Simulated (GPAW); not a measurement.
# CO in line between two Ru chains: current against bias, fitted and tested on a withheld row

System: CO in line between two Ru chains, 14 Ru, 1 C and 1 O in the cell. Cell as run: a = 9.000, b = 9.000, c = 33.767 Å, angles 90.0, 90.0, 90.0°, 16 atoms. From the study “The basis that the transmission of CO in line between two Ru chains needs”.

Method: GPAW LCAO, PAW setups; Landauer transmission from Green's functions with principal layers (ASE), zero bias; GPAW LCAO, PAW setups; Landauer transmission from Green's functions with principal layers (ASE), zero bias (GPAW 26.7.0). Settings shared by all rows: DZP basis, PBE, grid spacing 0.18 Å, smearing width 0.1 eV, energies (-2, 2, 0.05) eV, broadening 0.0001 eV, 1×1×3 SCF mesh, 10 k-points along the leads, period 11.25 Å, temperature 300 K. This run has no spin polarisation, although Ru can carry a moment. The geometry was built from estimated bond lengths and not relaxed, so the numbers describe this model structure. The run had no spin polarisation, so a magnetic state, which chains and small molecules with open shells often have, wasn't tested. The currents use the zero-bias T(E) throughout, which holds only while the bias is small against the distance to the nearest feature.

Current through one cell, from the zero-bias transmission. not self-consistent under bias; the bias window is split evenly.

The table, with one value held back:

| bias (V) | current (μA) |
| --- | --- |
| 0.1 | 14.2 |
| 0.2 | 28.3 |
| 0.5 | 70.6 |
| 1 | 139.5 |
| 1.5 | ? |
| 2 | 271.0 |

Fit the rows given and predict the current at bias = 1.5 V.

**Law.** With a transmission fixed at zero bias and a window split evenly, the current is odd in the bias: the first term is the conductance and the next ones follow the change of the transmission across the window. In symbols, I = c1 V + c3 V³ + c5 V⁵, with current in μA.

**Fit.** Least squares on 5 rows gives c1 = 141.789, c3 = -2.5256 and c5 = 0.23833.

| bias (V) | computed | fit | computed − fit |
| --- | --- | --- | --- |
| 0.1 | 14.2 | 14.18 | 0.02 |
| 0.2 | 28.3 | 28.34 | -0.04 |
| 0.5 | 70.6 | 70.59 | 0.01 |
| 1 | 139.5 | 139.50 | 0.00 |
| 2 | 271.0 | 271.00 | 0.00 |

In this fit the linear term is a conductance of 1.83 G₀ (G₀ = 77.48 μS).

**Prediction.** At bias = 1.5 V the law predicts 205.97 μA. The computed value is 206.2 μA, 0.23 above the prediction (0.1 % of it). The row lies between fitted rows, so this is an interpolation. The miss is 11 times the rms residual of the fit, 0.02.

Cost of the run (GPAW, transmission, PBE, LCAO, Ru14CO, 16 atoms, k-mesh 1×1×3, basis dzp, transverse mesh 1×1): 3.7 min of wall time on 1 thread of AMD EPYC 9R45 (Zen 5), shared host.

[Hosts, paths, dates, database ids (printed as entryN), source tags and the programs' standing remarks are cut or masked in the printed files.]
